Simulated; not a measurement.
# What other settings do to the phonons of Be2Sn (model cell, started as cuprite), part 2 of 2

Aim: a phonon run on Be2Sn (model cell, started as cuprite) at the usual settings, then tests of other inputs against it.

DFT PBEsol, scalar-relativistic, plane waves, PAW.

So far. Step 2 (Linear response at the zone centre): Before it was imposed, the acoustic sum rule was missed by 1.1e-4 eV/Å² and the charge sum rule by 3.7e-5 e. Small misses are needed for a sound result but don't prove that mesh and cutoff are converged. The lowest optical mode is imaginary, 80.5i cm⁻¹, so the energy falls along it.

The structure was built from a prototype and need not be the compound's stable phase.

In doubt: the program warns that the response may not be converged on this k-mesh (step 5), which bears on the force constants and all frequencies.

## Step 3: The dispersion

Stability and thermal properties need the whole zone. Linear response on a 2×2×2 q mesh gives force constants as far as a supercell of that size would, and the tensors from the zone-centre run are typed in so that the long-range dipole term is interpolated apart.

input.yaml

```yaml
crystal:
  lattice:
    - [5.38552, 0.0, 0.0]
    - [0.0, 5.38552, 0.0]
    - [0.0, 0.0, 5.38552]
  atoms:
    - { symbol: Sn, position: [0.0, 0.0, 0.0] }
    - { symbol: Sn, position: [0.5, 0.5, 0.5] }
    - { symbol: Be, position: [0.25, 0.25, 0.25] }
    - { symbol: Be, position: [0.75, 0.75, 0.25] }
    - { symbol: Be, position: [0.75, 0.25, 0.75] }
    - { symbol: Be, position: [0.25, 0.75, 0.75] }
kpoints:
  mp_grid: { grid: [6, 6, 6] }
hamiltonian:
  xc: pbesol
scf:
  occupations: { method: fixed }
output:
  eigenvalues: true
phonons:
  method: dfpt
  qmesh: [2, 2, 2]
  temperatures: { t_max: 1000, t_step: 50 }
  qpath:
    path:
      - [[0.0, 0.0, 0.0], [0.0, 0.5, 0.0], [0.5, 0.5, 0.0], [0.0, 0.0, 0.0], [0.5, 0.5, 0.5], [0.0, 0.5, 0.0]]
      - [[0.5, 0.5, 0.5], [0.5, 0.5, 0.0]]
    npoints: 10
  non_analytic_term:
    high_frequency_dielectric_tensor: [[11.2466, 0.0, 0.0], [0.0, 11.2466, 0.0], [0.0, 0.0, 11.2466]]
    born_effective_charges:
      - { species: Sn, tensor: [[-2.1256, 0.0, 0.0], [0.0, -2.1256, 0.0], [0.0, 0.0, -2.1256]] }
      - { species: Sn, tensor: [[-2.1256, 0.0, 0.0], [0.0, -2.1256, 0.0], [0.0, 0.0, -2.1256]] }
      - { species: Be, tensor: [[1.0628, 0.5796, 0.5796], [0.5796, 1.0628, 0.5796], [0.5796, 0.5796, 1.0628]] }
      - { species: Be, tensor: [[1.0628, 0.5796, -0.5796], [0.5796, 1.0628, -0.5796], [-0.5796, -0.5796, 1.0628]] }
      - { species: Be, tensor: [[1.0628, -0.5796, 0.5796], [-0.5796, 1.0628, -0.5796], [0.5796, -0.5796, 1.0628]] }
      - { species: Be, tensor: [[1.0628, -0.5796, -0.5796], [-0.5796, 1.0628, 0.5796], [-0.5796, 0.5796, 1.0628]] }
    source: "zone-centre run at this cell"
```

Launch:

```
$ dft run input.yaml --threads 8 --pin off --max-ram 14336MiB --backend cpu --events-out ev --progress --plain --runs-dir out
```

Numbers of over 12 decimals in the logs are rounded to 6 here.

The log of the run:

```text
Warning: phonons: the dynamical matrix that this run interpolates holds no multipole term above the dipole-dipole one, and a site of this crystal is no centre of inversion, so its interpolated transverse optical and acoustic branches and sound speeds can stay off near Gamma, and the density of states and the thermodynamics with them. What a run solves at a wave vector of phonons.qpoints, Gamma apart, where the deck admits one, is free of this, and under fd what a larger phonons.supercell samples
[...]
Crystal: 6 atoms, lattice volume = 156.201 Å³
Basis set: ecut = 420 eV, 2969 PW (Γ), exchange–correlation on 72×72×72 points (8 copies of the dense FFT grid, shifted against one another)
Bands: 24, of which v1, the nominal top of the filled ones, is band 18 counted from 1 (17 counted from 0)
Symmetry: 48 space group operations
k-points: 20 of 216
[...]
SCF iter   1: F=—  HF=-12253.948594 eV  |F-HF|=—  |Δ(HF+E_count)|=         —  Δρ=2.78e-3  dr2=2.04e-2  ethr=1.77e-3  ⟨swp⟩=5.7  Hψ=2296  notcnv=0  defer=63
[...]
SCF iter  10: F=-12253.936349 eV  HF=-12253.936349 eV  |F-HF|=1.82e-12  |Δ(HF+E_count)|=  9.09e-12  Δρ=1.81e-8  dr2=6.28e-13  ethr=1.00e-12  ⟨swp⟩=12.5  Hψ=3222  notcnv=0
SCF 1 converged in 10 iterations: F = -12253.936349 eV  dr2 = 6.28e-13
[...]
NSCF: frozen V_eff on 20 k-points
[...]
DFPT response loops at q = (0, 0, 0) (fractional): preconditioner auto → Resta (q_TF=auto, 2.136 Å⁻¹)  ε∞=10.4 (no band partly filled); β = 1.00, the filter's whole step (`scf.mixing.beta` (0.50) is not read by the response loops at its default; to damp them type it under 1.00, their step now; it binds the ground state too); Broyden in place of MSR1
[...]
SCF converged after 10 iterations
Free energy (F): -12253.936349 eV
[...]
Internal energy: -12253.936349 eV  (E = F + TS)
E sigma→0 (E₀):  -12253.936349 eV
Fermi energy:    2.770836 eV
[...]
--- Band table (eV; the first three rows and the last of 20) ---
  k-point 0: bands = [... 14 lower, 1.0015, 2.7708, 2.7708, 2.7708, 3.3249, 3.3249, 5.5502, 6.6051, ... 2 higher]
  k-point 1: bands = [... 14 lower, 1.0821, 2.2623, 2.6819, 2.6819, 3.4502, 3.9463, 6.1179, 6.1788, ... 2 higher]
  k-point 2: bands = [... 14 lower, 1.2890, 1.4263, 2.4420, 2.4420, 3.8229, 5.1919, 5.2368, 6.2929, ... 2 higher]
  k-point 19: bands = [... 14 lower, 0.4167, 0.9688, 0.9688, 0.9688, 5.8941, 5.8941, 5.8941, 7.8933, ... 2 higher]
--- Phonons (Γ-DFPT): 2 representative perturbations + reference (Σ response iterations 6) ---
  ASR residual: 6.693e-5 → 0.000e0 eV/Å²; symmetrization residual: 2.741e-7 eV/Å²
  ASR residual per site (eV/Å²): 1.68e-5 1.68e-5 6.69e-5 6.69e-5 6.69e-5 6.69e-5
[...]
--- Phonons (arbitrary-q DFPT): 4 irreducible q on the 2×2×2 mesh ---
  q = [0.0000, 0.0000, 0.0000] (star 1, of the zone-centre solve; hermiticity 6.40e-8, symmetrization 1.50e-11): -80.49 -80.49 -80.49 -0.00 0.00 0.00 86.32 86.32 86.32 137.90 137.90 137.90 242.06 242.06 655.88 656.81 656.81 656.81
  q = [0.0000, 0.0000, -0.5000] (star 3, 4 solved perturbations in 284 linear systems a pass and spin channel, the states on 112 of 216 k-point pairs; hermiticity 1.48e-7, symmetrization 9.66e-9): -40.31 -40.31 47.85 47.85 63.47 63.47 97.40 97.40 133.56 133.56 141.13 141.13 142.54 142.54 657.92 657.92 663.80 663.80
[...]
sum rule: each row above includes the acoustic sum rule's correction from the zone centre's row sums; it moved no ω² by more than (1.49 cm⁻¹)²
  mesh force constants: q→R imaginary residual 2.00e-17; ASR residual 6.693e-5 → 0.000e0 eV/Å²; symmetrization residual 4.441e-15 eV/Å²
  interpolated dispersion: 63 rows × 18 modes
  density of states and harmonic sums: on the 12×12×12 q-mesh, interpolated from the force constants of a 2×2×2 supercell (with the dipole–dipole term of supplied tensors)
  largest difference from the sums on the solved wave vectors: F 1.24e-1 eV, S 1.47e-4 and C_V 2.70e-5 eV/K
  zero-point energy: 0.235704 eV/cell   skipped modes (ω ≤ 0): 299, of them read as no rigid motion or as one in doubt: 296 (3.481e0 modes/cell left out, lowest -82.17 cm⁻¹)   left out of the sums: 1.93e-1 of the cell's modes: C_V's classical limit lies that fraction below 3 k_B per atom; for a crystal, a wire or a layer, F and S can be off by more, and a phonons.interpolated_qmesh denser along its periods is the remedy for the sampling
```

Elapsed: 35 s, on 8 threads of Arm Neoverse V2, shared host; peak memory 1.4 GiB.

Numbers from this step:

- sum-rule residual before enforcement: 6.69e-5 eV/Å²
- lowest frequency on the path: -82.56 cm⁻¹
- highest frequency on the path or at a solved wavevector: 673.5 cm⁻¹
- lowest mode on the q mesh (acoustic modes at Γ apart): -80.49 cm⁻¹

Frequencies (cm⁻¹) solved at each irreducible wavevector; negative means imaginary. Frequencies by wavevector, by row:

```
q in reciprocal lattice units  star  mode 1  mode 2  mode 3  mode 4  mode 16  mode 17  mode 18
                        0 0 0     1   -80.5   -80.5   -80.5       0    656.8    656.8    656.8
                     0 0 -0.5     3   -40.3   -40.3    47.9    47.9    657.9    663.8    663.8
                  0 -0.5 -0.5     3   -60.8   -60.8   -12.2   -12.2    658.2    670.2    670.2
               -0.5 -0.5 -0.5     1   -69.7   -69.7   -69.7   -39.5    659.8    659.8    659.8
```

Symmetry leaves 4 wavevectors to solve. The lowest mode among them, the acoustic zeros apart, lies at Γ and is imaginary, 80.5i cm⁻¹, so the energy falls along it.

## Step 4: Test: Raman on, field off

The change under test: Raman on, field off. Against the base run the input also has no q mesh and a cap on SCF iterations.

input.yaml, the sections that differ from step 3:

```yaml
scf:
  occupations: { method: fixed }
  max_iter: 80
phonons:
  method: dfpt
  dielectric: false
  raman: true
# crystal, kpoints, hamiltonian, output: as in step 3
```

The log of the run:

```text
Error: invalid value for `phonons.raman`: set without dielectric: true under method: dfpt — Raman tensors are formed of the response to a field; remove raman, or set dielectric: true
```

Run time: 0.02 s. Hardware: 8 threads; peak memory 0.031 GiB.

The input was rejected at the start.

The program's message: “Error: invalid value for `phonons.raman`: set without dielectric: true under method: dfpt — Raman tensors are formed of the response to a field; remove raman, or set dielectric: true”

The fault put into the input: Raman tensors without the field response.

## Step 5: Test: SCF threshold 1e-07 eV

The change under test: SCF threshold 1e-07 eV. Left out, the threshold of a response run is 1e-10 eV or tighter, since second derivatives need a tighter ground state than energies do; the typed value is looser. Against the base run the input also has its own field response in place of the typed tensors.

input.yaml, the sections that differ from step 4:

```yaml
scf:
  occupations: { method: fixed }
  convergence: { dr2_threshold: 1.0e-07 }
phonons:
  method: dfpt
  dielectric: true
  rigid_motions: translations
  qmesh: [2, 2, 2]
  temperatures: { t_max: 1000, t_step: 50 }
  qpath:
    path:
      - [[0.0, 0.0, 0.0], [0.0, 0.5, 0.0], [0.5, 0.5, 0.0], [0.0, 0.0, 0.0], [0.5, 0.5, 0.5], [0.0, 0.5, 0.0]]
      - [[0.5, 0.5, 0.5], [0.5, 0.5, 0.0]]
    npoints: 10
# crystal, kpoints, hamiltonian, output: as in step 4
```

The log of the run:

```text
[...]
Crystal: 6 atoms, lattice volume = 156.201 Å³
Basis set: ecut = 420 eV, 2969 PW (Γ), exchange–correlation on 72×72×72 points (8 copies of the dense FFT grid, shifted against one another)
Bands: 24, of which v1, the nominal top of the filled ones, is band 18 counted from 1 (17 counted from 0)
Symmetry: 48 space group operations
k-points: 68 of 216 (irreducible under 2 space group operations, time reversal used)
[...]
SCF iter   1: F=—  HF=-12253.947594 eV  |F-HF|=—  |Δ(HF+E_count)|=         —  Δρ=2.80e-3  dr2=2.06e-2  ethr=1.77e-3  ⟨swp⟩=5.8  Hψ=7887  notcnv=0  defer=220
[...]
SCF iter   7: F=-12253.936349 eV  HF=-12253.936349 eV  |F-HF|=5.74e-8  |Δ(HF+E_count)|=   1.31e-6  Δρ=6.60e-6  dr2=5.66e-8  ethr=2.78e-10  ⟨swp⟩=15.0  Hψ=15443  notcnv=0
SCF 1 converged in 7 iterations: F = -12253.936349 eV  dr2 = 5.66e-8
[...]
Bands: 19, of which v1, the nominal top of the filled ones, is band 18 counted from 1 (17 counted from 0)
k-points: 10 of 216
[...]
Eigensolver: Dense (10 Hₖ)
SCF iter   1: F=—  HF=-12253.932241 eV  |F-HF|=—  |Δ(HF+E_count)|=         —  Δρ=2.74e-5  dr2=4.35e-7  ethr=1.00e-1
[...]
SCF iter   3: F=-12253.932242 eV  HF=-12253.932242 eV  |F-HF|=3.65e-9  |Δ(HF+E_count)|=   4.38e-7  Δρ=1.47e-6  dr2=3.01e-9  ethr=4.58e-10
SCF 1 converged in 3 iterations: F = -12253.932242 eV  dr2 = 3.01e-9
[...]
SCF converged after 7 iterations
Free energy (F): -12253.936349 eV
[...]
Internal energy: -12253.936349 eV  (E = F + TS)
E sigma→0 (E₀):  -12253.936349 eV
Fermi energy:    2.770872 eV
[...]
--- Band table (eV; the first three rows and the last of 68) ---
  k-point 0: bands = [... 14 lower, 1.0015, 2.7709, 2.7709, 2.7709, 3.3249, 3.3249, 5.5502, 6.6051, ... 2 higher]
  k-point 1: bands = [... 14 lower, 1.0822, 2.2623, 2.6819, 2.6819, 3.4502, 3.9463, 6.1179, 6.1788, ... 2 higher]
  k-point 2: bands = [... 14 lower, 1.2891, 1.4264, 2.4421, 2.4421, 3.8229, 5.1919, 5.2368, 6.2930, ... 2 higher]
  k-point 67: bands = [... 14 lower, 0.4167, 0.9688, 0.9688, 0.9688, 5.8941, 5.8941, 5.8941, 7.8933, ... 2 higher]
[...]
ASR residual: 1.270e-2 → 0.000e0 eV/Å²; symmetrization residual: 8.959e-8 eV/Å²
  ASR residual per site (eV/Å²): 1.27e-2 1.27e-2 4.57e-4 4.57e-4 4.57e-4 4.57e-4
[...]
ε∞ (high-frequency dielectric tensor):
       11.242194     0.000000     0.000000
        0.000000    11.242194     0.000000
        0.000000     0.000000    11.242194
[...]
Born effective charges Z* (e; rows j = field, columns β = displacement):
    site 0:
        -2.12677   -0.00000   -0.00000
        -0.00000   -2.12677    0.00000
        -0.00000    0.00000   -2.12677
    site 1:
        -2.12677   -0.00000   -0.00000
        -0.00000   -2.12677    0.00000
        -0.00000    0.00000   -2.12677
    site 2:
         1.06339    0.57968    0.57968
         0.57968    1.06339    0.57968
         0.57968    0.57968    1.06339
    site 3:
         1.06339    0.57968   -0.57968
         0.57968    1.06339   -0.57968
        -0.57968   -0.57968    1.06339
    site 4:
         1.06339   -0.57968    0.57968
        -0.57968    1.06339   -0.57968
         0.57968   -0.57968    1.06339
    site 5:
         1.06339   -0.57968   -0.57968
        -0.57968    1.06339    0.57968
        -0.57968    0.57968    1.06339
  Z* charge neutrality: 4.356e-3 e pre-enforcement
  solved inside a basis spanned on kpoints, on 6×6×6 k-points, its susceptibility summed on 10×10×10: ε∞ is read to err by 4.0e-2, Z* by 2.7e-2 e (field_mesh: kpoints solves on kpoints); Z* is corrected for what the basis lacks
  optical modes at Γ without the LO–TO term, one row a degenerate level:
      ω (cm⁻¹)  modes    IR ((D/Å)²/amu)
        -80.49      3             0.0000
         86.32      3             6.0110
        137.90      3             0.0000
        242.06      2             0.0000
        655.88      1             0.0000
        656.81      3            54.6459
  optical modes at Γ + LO–TO along q̂ = [1.0000, 0.0000, 0.0000]:
      ω (cm⁻¹)  modes    IR ((D/Å)²/amu)
        -80.49      3             0.0000
         86.32      2             4.0073
         98.81      1             1.8084
        137.90      3             0.0000
        242.06      2             0.0000
        655.88      1             0.0000
        656.81      2            36.4306
        673.53      1            18.4106
  optical modes at Γ + LO–TO along q̂ = [0.0000, 1.0000, 0.0000]:
      ω (cm⁻¹)  modes    IR ((D/Å)²/amu)
        -80.49      3             0.0000
         86.32      2             4.0073
         98.81      1             1.8084
        137.90      3             0.0000
        242.06      2             0.0000
        655.88      1             0.0000
        656.81      2            36.4306
        673.53      1            18.4106
  optical modes at Γ + LO–TO along q̂ = [0.0000, 0.0000, 1.0000]:
      ω (cm⁻¹)  modes    IR ((D/Å)²/amu)
        -80.49      3             0.0000
         86.32      2             4.0073
         98.81      1             1.8084
        137.90      3             0.0000
        242.06      2             0.0000
        655.88      1             0.0000
        656.81      2            36.4306
        673.53      1            18.4106
--- Phonons (arbitrary-q DFPT): 4 irreducible q on the 2×2×2 mesh ---
[...]
interpolated dispersion: 63 rows × 18 modes
[...]
```

The job ended after 66 s (8 threads; peak memory 1.6 GiB; 8 min of CPU time).

This step gave:

* sum-rule residual before enforcement: 0.01270 eV/Å²
* miss of the charge sum rule: 0.004356 e
* estimated error of the dielectric tensor: 0.04014
* estimated error of the Born charges: 0.02711 e
* mean high-frequency dielectric constant: 11.24
* largest Born charge (third of the trace): -2.127 e

Frequencies (cm⁻¹) solved at each irreducible wavevector; negative means imaginary. Frequencies by wavevector, by row:

(Unchanged from step 3.)

Without the LO-TO term. Patterns of degenerate modes are one choice out of their space. The modes at Γ (shares of kinetic energy by element, %) (negative means imaginary):

```
mode  frequency (cm⁻¹)  symmetry  Sn %  Be %
   1             -80.5       T2u     0   100
   2             -80.5       T2u     0   100
   3             -80.5       T2u     0   100
   4               0.0  acoustic    87    13
   5               0.0  acoustic    87    13
   6               0.0  acoustic    87    13
   7              86.3       T1u     9    91
   8              86.3       T1u     9    91
   9              86.3       T1u     9    91
  10             137.9       T2g   100     0
  11             137.9       T2g   100     0
  12             137.9       T2g   100     0
  13             242.1        Eu     0   100
  14             242.1        Eu     0   100
  15             655.9       A2u     0   100
  16             656.8       T1u     5    95
  17             656.8       T1u     5    95
  18             656.8       T1u     5    95
```

With SCF threshold 1e-07 eV the modes on the same q mesh, paired by rank, move by less than 0.1 cm⁻¹.

The log warns of the k mesh: “the force constants stand on the 6×6×6 k-mesh, whose period is 11.98 times the interband length at k = (0.0000, -0.5000, -0.5000), direct gap 1.615 eV, under 14: take them and everything formed from them as unconverged”.

## Step 6: Results

```json
{
 "highest optical mode at the zone centre (no LO-TO term), base": "657 cm⁻¹",
 "lowest optical zone-centre mode, base": "-80.5 cm⁻¹",
 "highest optical mode at the zone centre (no LO-TO term), SCF threshold 1e-07 eV": "657 cm⁻¹",
 "lowest optical zone-centre mode, SCF threshold 1e-07 eV": "-80.5 cm⁻¹"
}
```

With Raman on, field off the run was refused at the start: Raman tensors without the field response. With SCF threshold 1e-07 eV the modes on the same q mesh, paired by rank, move by less than 0.1 cm⁻¹. The base run itself has imaginary modes: it ran to its end, but the structure is not a minimum. With the field response the log warns that the k mesh is coarse for the force constants too, so the frequencies may not be converged. The program warns that the interpolation holds no quadrupole term, so branches close to Γ can be off in this crystal. Spin-orbit coupling is left out, which can matter for the heavy elements here. The starting cell was built on a prototype and not taken from a measurement, so the phase need not exist. These are harmonic frequencies at zero temperature: anharmonic shifts, linewidths and thermal expansion are left out.

[Logs are printed without paths, hosts, clocks, repeated set-up lines and the standing remarks that a program may print on its own settings, such as how far it seeks lower states.]

[Hosts, paths, dates, database ids (printed as entryN), source tags and the programs' standing remarks are cut or masked in the printed files.]
